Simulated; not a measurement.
# NbGe2P4 bilayer (AB) in a perpendicular field, part 3 of 4

What dipole does a perpendicular field induce in the NbGe2P4 bilayer (AB)? A positive field points along +c.

Plane-wave DFT, PBEsol-D3(BJ), built-in PAW.

So far. Step 7 (Atoms held, field 0.25 V/Å): The dipole is 0.353 e·Å, 0.354 e·Å from its value without field. Step 8 (Single point, field -0.25 V/Å): The dipole is -0.356 e·Å, -0.354 e·Å from its value without field.

## Step 9: Response, atoms held

This step: plane-wave DFT, PBEsol-D3(BJ), built-in PAW; response to a field along the normal, atoms held.

The dipoles give the slope, and the difference of two potentials shows where the field is screened.

Numbers from this step:

```yaml
equivalent_conductor_thickness_p_eps_0ae: 23.86 Å
distance_between_the_outer_atoms: 21.76 Å
```

Table of dipole of the cell by applied field:

| applied field (V/Å) | dipole of the cell (e·Å) |
| --- | --- |
| -0.250 | -0.356 |
| -0.030 | -0.0441 |
| 0.000 | -0.00163 |
| 0.030 | 0.0409 |
| 0.150 | 0.211 |
| 0.250 | 0.353 |

Local field over the applied field, running mean. From the potentials at -0.03 and 0.03 V/Å; running mean over 2.5 Å. Table of local field over applied field by z:

z (Å), local field over applied field and a bar from the least value:
```
        6      0.961 ##############################
        8      0.434 #############
       10      0.047 ##
       12      0.040 #
       14      0.003 
       16     -0.004 
       18      0.000 
       20      0.005 
       22      0.000 
       24     -0.006 
       26      0.003 
       28      0.051 ##
       30      0.049 ##
       32      0.520 ################
       34      0.976 ##############################
```

The induced electron density oscillates, so the rows of the table below give means over windows of 1 Å about each position, cut where the curve ends. Its first 14 maxima inside the range that stand out by 2 % of the span (Å: e/Å³ per V/Å): 8.0: 0.00368, 9.4: 7.7e-4, 11.2: 5.6e-4, 12.5: 7.4e-4, 13.8: 7.0e-4, 15.5: 1.7e-4, 17.2: 9.3e-5, 18.7: 1.2e-4, 20.3: 1.9e-4, 21.8: 9.5e-5, 23.4: 1.6e-4, 24.9: 1.0e-4, 26.4: 8.4e-4, 28.0: 9.3e-5. Its first 14 minima: 9.0: 4.2e-4, 10.3: -0.00123, 11.8: -9.2e-5, 13.4: -8.4e-4, 14.9: -8.5e-5, 16.3: -1.6e-4, 18.0: -8.8e-5, 19.4: -2.0e-4, 21.1: -1.1e-4, 22.5: -9.0e-5, 24.3: -1.8e-4, 25.9: -7.2e-4, 27.2: -7.6e-4, 28.6: -5.5e-4.

Electrons, planar mean, per unit field. The induced electron density by z; means over each step:

| z (Å) | induced electron density (e/Å³ per V/Å) |
| --- | --- |
| 5 | 2.4e-5 |
| 6 | 2.1e-4 |
| 7 | 0.00141 |
| 8 | 0.00313 |
| 9 | 7.6e-4 |
| 10 | -5.2e-4 |
| 11 | 2.0e-4 |
| 12 | 2.3e-4 |
| 13 | -1.0e-4 |
| 14 | 2.0e-4 |
| 15 | 1.2e-5 |
| 16 | -2.2e-5 |
| 17 | -4.9e-7 |
| 18 | -3.0e-5 |
| 19 | -3.8e-5 |
| 20 | 3.8e-5 |
| 21 | -8.9e-6 |
| 22 | 2.2e-5 |
| 23 | 5.2e-5 |
| 24 | -4.6e-5 |
| 25 | 1.6e-5 |
| 26 | -3.9e-5 |
| 27 | -2.2e-4 |
| 28 | -1.7e-4 |
| 29 | 1.5e-4 |
| 30 | 1.0e-4 |
| 31 | -0.00117 |
| 32 | -0.00311 |
| 33 | -9.5e-4 |
| 34 | -1.3e-4 |
| 35 | -1.6e-5 |

By hand: between -0.03 and 0.03 V/Å the dipole changes by 0.08498 e·Å, a slope of 1.416 e·Å²/V. A perfect conductor of thickness t has p = ε₀AEt, so t = 180.95 × 1.416 / 10.743 = 23.86 Å (e/ε₀ = 180.95 V·Å, A in Å²).

The induced dipole is that of a conductor 23.86 Å thick.

## Step 10: Relaxing in the field, field 0.1 V/Å

This step: plane-wave DFT, PBEsol-D3(BJ), built-in PAW.

Now the atoms may follow the field. A weak field makes forces of meV/Å to tens of meV/Å, so the force tolerance is set well below the usual one.

input.yaml

```yaml
crystal:
  lattice:
    - [3.5221029891, 0.0, 0.0]
    - [-1.7610514946, 3.0502306633, 0.0]
    - [0.0, 0.0, 39.7611190365]
  atoms:
    - { symbol: P, position: [0.0, 0.0, 0.2263517783] }
    - { symbol: Ge, position: [0.3333333333, 0.6666666667, 0.2535780958] }
    - { symbol: P, position: [0.3333333333, 0.6666666667, 0.3115457636] }
    - { symbol: Nb, position: [0.0, 0.0, 0.3479229628] }
    - { symbol: P, position: [0.3333333333, 0.6666666667, 0.3839430263] }
    - { symbol: Ge, position: [0.3333333333, 0.6666666667, 0.4418584492] }
    - { symbol: P, position: [0.0, 0.0, 0.4695209595] }
    - { symbol: P, position: [0.3333333333, 0.6666666667, 0.5307362771] }
    - { symbol: Ge, position: [0.6666666667, 0.3333333333, 0.5580069497] }
    - { symbol: P, position: [0.6666666667, 0.3333333333, 0.6160299269] }
    - { symbol: Nb, position: [0.3333333333, 0.6666666667, 0.6520722864] }
    - { symbol: P, position: [0.6666666667, 0.3333333333, 0.6884495277] }
    - { symbol: Ge, position: [0.6666666667, 0.3333333333, 0.7464067981] }
    - { symbol: P, position: [0.3333333333, 0.6666666667, 0.7736482217] }
kpoints:
  mp_grid: { grid: [12, 12, 1] }
hamiltonian:
  xc: pbesol
  dispersion: d3bj
scf:
  occupations: { method: fermi_dirac, width: 0.02585 }
  convergence: { dr2_threshold: 1.0e-10 }
efield:
  axis: 3
  dipole_correction: true
  ramp_position: 0.9691
  ramp_width: 0.0619
  amplitude: 0.1
relax:
  f_tol: 0.001
  max_steps: 60
output:
  write_potential: true
  write_density: true
  volumetric_format: npy
```

Started as:

```console
$ dft run input.yaml --threads 4 --pin off --max-ram 12288MiB --backend cpu --events-out ev --progress --plain --runs-dir out
```

Numbers of over 12 decimals in the logs are rounded to 6 here.

The log of the run:

```text
[...]
Crystal: 14 atoms, lattice volume = 427.163 Å³
Basis set: ecut = 420 eV, 8287 PW (Γ), exchange–correlation on 48×48×540 points (8 copies of the dense FFT grid, shifted against one another)
Bands: 75, of which v1, the nominal top of the filled ones, is band 61 counted from 1 (60 counted from 0)
Symmetry: 6 space group operations
[...]
k-points: 19 of 144 (time reversal used)
[...]
SCF iter   1: F=—  HF=-31936.248151 eV  |F-HF|=—  |Δ(HF+E_count)|=         —  Δρ=4.53e-2  dr2=1.23e1  ethr=3.10e-3  p=0.143 e·Å  D=6.07e-2 V/Å  ΔV_dip=-2.41 eV  dr2_dipole=1.95e-2  V_vac-E_F(+/−)=7.29/6.04 eV  ⟨swp⟩=8.2  Hψ=6442  notcnv=0  defer=5
[...]
SCF iter  14: F=-31932.772405 eV  HF=-31932.772405 eV  |F-HF|=1.09e-9  |Δ(HF+E_count)|=   1.63e-9  Δρ=1.27e-7  dr2=6.31e-11  ethr=1.00e-12  p=0.140 e·Å  D=5.92e-2 V/Å  ΔV_dip=-2.35 eV  dr2_dipole=5.87e-12  V_vac-E_F(+/−)=6.25/4.94 eV  ⟨swp⟩=7.5  Hψ=7521  notcnv=0
SCF 1 converged in 14 iterations: F = -31932.772405 eV  dr2 = 6.31e-11
[...]
relax step   1: F+E_penalty+E_count = -31932.77240476 eV  Δ(F+E_penalty+E_count) = +0.000e0 eV  max|allowed force component| = 2.129e-2 eV/Å  Δτ_max = 0.0000 Å  (14 SCF iters, accepted)
[...]
SCF iter   9: F=-31932.772435 eV  HF=-31932.772435 eV  |F-HF|=3.75e-10  |Δ(HF+E_count)|=  7.75e-10  Δρ=7.51e-8  dr2=5.15e-11  ethr=1.00e-12  p=0.140 e·Å  D=5.93e-2 V/Å  ΔV_dip=-2.36 eV  dr2_dipole=7.08e-12  V_vac-E_F(+/−)=6.24/4.94 eV  ⟨swp⟩=7.1  Hψ=7245  notcnv=0
SCF 2 converged in 9 iterations: F = -31932.772435 eV  dr2 = 5.15e-11
relax step   2: F+E_penalty+E_count = -31932.77243525 eV  Δ(F+E_penalty+E_count) = -3.049e-5 eV  max|allowed force component| = 1.039e-2 eV/Å  Δτ_max = 0.0039 Å  (9 SCF iters, accepted)
SCF iter   1: F=—  HF=-31932.772429 eV  |F-HF|=—  |Δ(HF+E_count)|=         —  Δρ=7.42e-5  dr2=1.87e-5  ethr=2.45e-7  p=0.140 e·Å  D=5.93e-2 V/Å  ΔV_dip=-2.36 eV  dr2_dipole=1.86e-6  V_vac-E_F(+/−)=6.24/4.94 eV  ⟨swp⟩=2.1  Hψ=2533  notcnv=0  defer=141
[...]
SCF iter   8: F=-31932.772442 eV  HF=-31932.772442 eV  |F-HF|=2.33e-10  |Δ(HF+E_count)|=  7.02e-10  Δρ=6.00e-8  dr2=3.53e-11  ethr=1.00e-12  p=0.140 e·Å  D=5.94e-2 V/Å  ΔV_dip=-2.36 eV  dr2_dipole=8.00e-12  V_vac-E_F(+/−)=6.24/4.94 eV  ⟨swp⟩=7.4  Hψ=7243  notcnv=0
SCF 3 converged in 8 iterations: F = -31932.772442 eV  dr2 = 3.53e-11
relax step   3: F+E_penalty+E_count = -31932.77244200 eV  Δ(F+E_penalty+E_count) = -6.746e-6 eV  max|allowed force component| = 1.443e-3 eV/Å  Δτ_max = 0.0015 Å  (8 SCF iters, accepted)
[...]
relax step   4: F+E_penalty+E_count = -31932.77244181 eV  Δ(F+E_penalty+E_count) = +1.864e-7 eV  max|allowed force component| = 1.832e-3 eV/Å  Δτ_max = 0.0003 Å  (6 SCF iters, rejected (line search))
SCF iter   1: F=—  HF=-31932.772493 eV  |F-HF|=—  |Δ(HF+E_count)|=         —  Δρ=6.60e-6  dr2=2.31e-7  ethr=2.91e-9  p=0.140 e·Å  D=5.94e-2 V/Å  ΔV_dip=-2.36 eV  dr2_dipole=8.61e-9  V_vac-E_F(+/−)=6.24/4.94 eV  ⟨swp⟩=2.0  Hψ=2433  notcnv=0  defer=141
[...]
SCF iter   6: F=-31932.772442 eV  HF=-31932.772442 eV  |F-HF|=2.47e-10  |Δ(HF+E_count)|=    0.00e0  Δρ=3.82e-8  dr2=1.58e-11  ethr=1.00e-12  p=0.140 e·Å  D=5.94e-2 V/Å  ΔV_dip=-2.36 eV  dr2_dipole=1.42e-12  V_vac-E_F(+/−)=6.24/4.94 eV  ⟨swp⟩=7.0  Hψ=7439  notcnv=0
SCF 5 converged in 6 iterations: F = -31932.772442 eV  dr2 = 1.58e-11
relax step   5: F+E_penalty+E_count = -31932.77244219 eV  Δ(F+E_penalty+E_count) = -1.896e-7 eV  max|allowed force component| = 1.407e-4 eV/Å  Δτ_max = 0.0001 Å  (6 SCF iters, accepted)
[...]
the band table was solved once a step of the walk had ended and its energy, with any forces and stress, was formed, with the checks that follow a solve (7800 applications of the Hamiltonian). They found nothing against the state; the energy, forces and stress were not computed again (output.eigenvalues in the input reference)
[...]
SCF converged after 6 iterations
Free energy (F): -31932.772442 eV
[...]
Internal energy: -31932.765171 eV  (E = F + TS)
E sigma→0 (E₀):  -31932.768807 eV
Entropy (-TS):   -0.007271 eV (-0.519 meV/atom)
Fermi energy:    3.443280 eV
Dipole field:    D = 0.059352 V/Å  (p = 0.140109 e·Å, saw-weighted, corrected)
Work function:   not extracted (applied field tilts the vacuum); planar V_es + V_field profile in the machine report
[...]
--- Forces (eV/Å), atoms counted from 1 ---
  atom   1  P      0.00000000     0.00000000    -0.00000071
  atom   2  Ge     0.00000000     0.00000000    -0.00000397
  atom   3  P     -0.00000000     0.00000000    -0.00003498
  atom   4  Nb     0.00000000     0.00000000    -0.00004668
  atom   5  P     -0.00000000     0.00000000     0.00006004
  atom   6  Ge     0.00000000    -0.00000000    -0.00003867
  atom   7  P     -0.00000000     0.00000000    -0.00002585
  atom   8  P      0.00000000     0.00000000     0.00004219
  atom   9  Ge     0.00000000     0.00000000     0.00014089
  atom  10  P     -0.00000000     0.00000000    -0.00004693
  atom  11  Nb    -0.00000000     0.00000000     0.00008969
  atom  12  P     -0.00000000     0.00000000    -0.00008954
  atom  13  Ge     0.00000000    -0.00000000    -0.00001059
  atom  14  P      0.00000000     0.00000000    -0.00003258
  max |Σ_I F_I| component: 2.30e-6 eV/Å
--- Band table (eV; the first three rows and the last of 19) ---
  k-point 0: bands = [... 57 lower, 3.2472, 3.2939, 3.2939, 3.7766, 4.5561, 6.2104, 6.2796, 6.4589, ... 10 higher]
  k-point 1: bands = [... 57 lower, 3.0707, 3.1190, 3.3566, 3.8409, 4.4135, 6.2723, 6.3170, 6.4489, ... 10 higher]
  k-point 2: bands = [... 57 lower, 2.7377, 2.8293, 3.2475, 3.7287, 3.9234, 5.7973, 5.9852, 6.0408, ... 10 higher]
  k-point 18: bands = [... 57 lower, 2.0020, 2.7674, 2.8179, 4.1621, 4.2524, 4.7575, 5.1676, 5.1687, ... 10 higher]
--- Relaxed structure (5 steps of the walk, 4 accepted, 0 SCFs on fresh bases) ---
  F+E_penalty+E_count = -31932.77244219 eV   max|allowed force component| = 1.407e-4 eV/Å
  atoms:
    - { symbol: P, position: [4.231021982505352e-17, -7.232350289894397e-19, 0.226285] }
    - { symbol: Ge, position: [0.333333, 0.666667, 0.253530] }
    - { symbol: P, position: [0.333333, 0.666667, 0.311479] }
    - { symbol: Nb, position: [4.2304599809439237e-17, -7.344750602181937e-19, 0.347880] }
    - { symbol: P, position: [0.333333, 0.666667, 0.383865] }
    - { symbol: Ge, position: [0.333333, 0.666667, 0.441811] }
    - { symbol: P, position: [4.230822302982057e-17, -7.272286194553904e-19, 0.469463] }
    - { symbol: P, position: [0.333333, 0.666667, 0.530782] }
    - { symbol: Ge, position: [0.666667, 0.333333, 0.558057] }
    - { symbol: P, position: [0.666667, 0.333333, 0.616082] }
    - { symbol: Nb, position: [0.333333, 0.666667, 0.652127] }
    - { symbol: P, position: [0.666667, 0.333333, 0.688504] }
    - { symbol: Ge, position: [0.666667, 0.333333, 0.746490] }
    - { symbol: P, position: [0.333333, 0.666667, 0.773714] }
```

Wall time 49 s (4 threads of Intel Xeon Platinum 8375C at 2.90GHz (Ice Lake), shared host); peak memory 1.5 GiB; 3.2 min of CPU time.

Hardly anything moved in the relaxation; the energy changed by under 0.2 meV an atom.

This step gave:

```yaml
energy_at_zero_smearing: -31932.7688 eV
dipole_along_the_normal: 0.1401 e·Å
```

The relaxation took 5 steps and lowered the energy by 3.7e-5 eV; the largest force on the free atoms ends at 1.4e-4 eV/Å.

The dipole is 0.140 e·Å, 0.142 e·Å from its value without field.

## Step 11: Relaxing in the field, field -0.1 V/Å

The opposite sign, again from the field-free geometry; the difference of the two cancels what relaxes without a field.

input.yaml: that of step 10 with these lines changed.

```diff
@@ -33,3 +33,3 @@
   ramp_width: 0.0619
-  amplitude: 0.1
+  amplitude: -0.1
 relax:
```

The log of the run:

```text
[...]
Crystal: 14 atoms, lattice volume = 427.163 Å³
Basis set: ecut = 420 eV, 8287 PW (Γ), exchange–correlation on 48×48×540 points (8 copies of the dense FFT grid, shifted against one another)
Bands: 75, of which v1, the nominal top of the filled ones, is band 61 counted from 1 (60 counted from 0)
Symmetry: 6 space group operations
[...]
- { symbol: P, position: [0.333333, 0.666667, 0.530780] }
    - { symbol: Ge, position: [0.666667, 0.333333, 0.558047] }
    - { symbol: P, position: [0.666667, 0.333333, 0.616089] }
    - { symbol: Nb, position: [0.333333, 0.666667, 0.652107] }
    - { symbol: P, position: [0.666667, 0.333333, 0.688506] }
    - { symbol: Ge, position: [0.666667, 0.333333, 0.746443] }
    - { symbol: P, position: [0.333333, 0.666667, 0.773701] }
[key lines of the parts left out:]
SCF converged after 5 iterations
Free energy (F): -31932.772804 eV
Fermi energy:    3.442554 eV
Dipole field:    D = -0.060883 V/Å  (p = -0.143724 e·Å, saw-weighted, corrected)
```

Wall time 45 s (4 threads); peak memory 1.5 GiB.

No atom moved by 0.005 Å in the relaxation.

Numbers from this step:

```yaml
energy_at_zero_smearing: -31932.7692 eV
dipole_along_the_normal: -0.1437 e·Å
```

The relaxation took 4 steps and lowered the energy by 2.8e-5 eV; the largest force on the free atoms ends at 1.6e-4 eV/Å.

The dipole is -0.144 e·Å, -0.142 e·Å from its value without field.

## Step 12: Response, atoms relaxed

This step: plane-wave DFT, PBEsol-D3(BJ), built-in PAW; response to a field along the normal, atoms relaxed.

The same analysis on the two relaxed runs holds the ionic part too; their mesh is coarser, so small differences from the held value can come from that.

Numbers from this step:

```
equivalent conductor thickness p/(ε₀AE) : 23.90 Å
distance between the outer atoms        : 21.77 Å
```

Table of dipole of the cell by applied field:

| applied field (V/Å) | dipole of the cell (e·Å) |
| --- | --- |
| -0.1000 | -0.144 |
| 0.1000 | 0.140 |

Local field over the applied field, running mean. From the potentials at -0.1 and 0.1 V/Å; running mean over 2.5 Å. Table of local field over applied field by z:

| z (Å) | local field over applied field |
| --- | --- |
| 5 | 0.995 |
| 6 | 0.961 |
| 7 | 0.771 |
| 8 | 0.466 |
| 9 | 0.115 |
| 10 | 0.0266 |
| 11 | 0.00592 |
| 12 | 0.0648 |
| 13 | 0.0400 |
| 14 | -0.0259 |
| 15 | 0.00854 |
| 16 | 0.0202 |
| 17 | -0.0562 |
| 18 | 0.0449 |
| 19 | 0.0210 |
| 20 | 0.00536 |
| 21 | -0.00527 |
| 22 | -0.00982 |
| 23 | -0.0131 |
| 24 | 0.0443 |
| 25 | -0.0191 |
| 26 | -0.0230 |
| 27 | 0.00849 |
| 28 | 0.109 |
| 29 | 0.00939 |
| 30 | -0.0164 |
| 31 | 0.181 |
| 32 | 0.543 |
| 33 | 0.854 |
| 34 | 0.977 |
| 35 | 0.997 |

The induced electron density oscillates, so the rows of the table below give means over windows of 2 Å about each position, cut where the curve ends. Its maxima inside the range that stand out by 2 % of the span (Å: e/Å³ per V/Å): 8.0: 0.00404, 10.3: 0.0183, 14.6: 0.00132, 17.4: 0.0122, 20.5: -6.7e-5, 22.4: 0.00804, 26.5: 0.00594, 29.9: 0.0382. Its minima: 9.9: -0.0205, 13.3: -0.00124, 16.1: -0.00151, 17.8: -0.00974, 21.9: -0.00763, 25.3: -0.00544, 29.5: -0.0380, 32.0: -0.00303.

Electrons, planar mean, per unit field. Induced electron density against z; means over each step:

z (Å), induced electron density (e/Å³ per V/Å) and a bar from the least value:
```
        6     0.0003 ################
        8     0.0023 ##############################
       10    -0.0003 ###########
       12     0.0011 #####################
       14     0.0002 ###############
       16    -0.0004 ##########
       18     0.0001 ##############
       20    -0.0007 ########
       22     0.0000 #############
       24     0.0000 #############
       26     0.0000 #############
       28    -0.0010 ######
       30     0.0004 ################
       32    -0.0018 
       34    -0.0002 ############
```

The induced dipole is that of a conductor 23.90 Å thick.

(Continued in part 4 of 4.)

[Logs are printed without paths, hosts, clocks, repeated set-up lines and the standing remarks that a program may print on its own settings, such as how far it seeks lower states.]

[Hosts, paths, dates, database ids (printed as entryN), source tags and the programs' standing remarks are cut or masked in the printed files.]

[Maps of the electrostatic potential energy from the program leave out the sawtooth potential of an applied field or a dipole correction, so their vacuum need not be flat; planar profiles and work functions include it.]
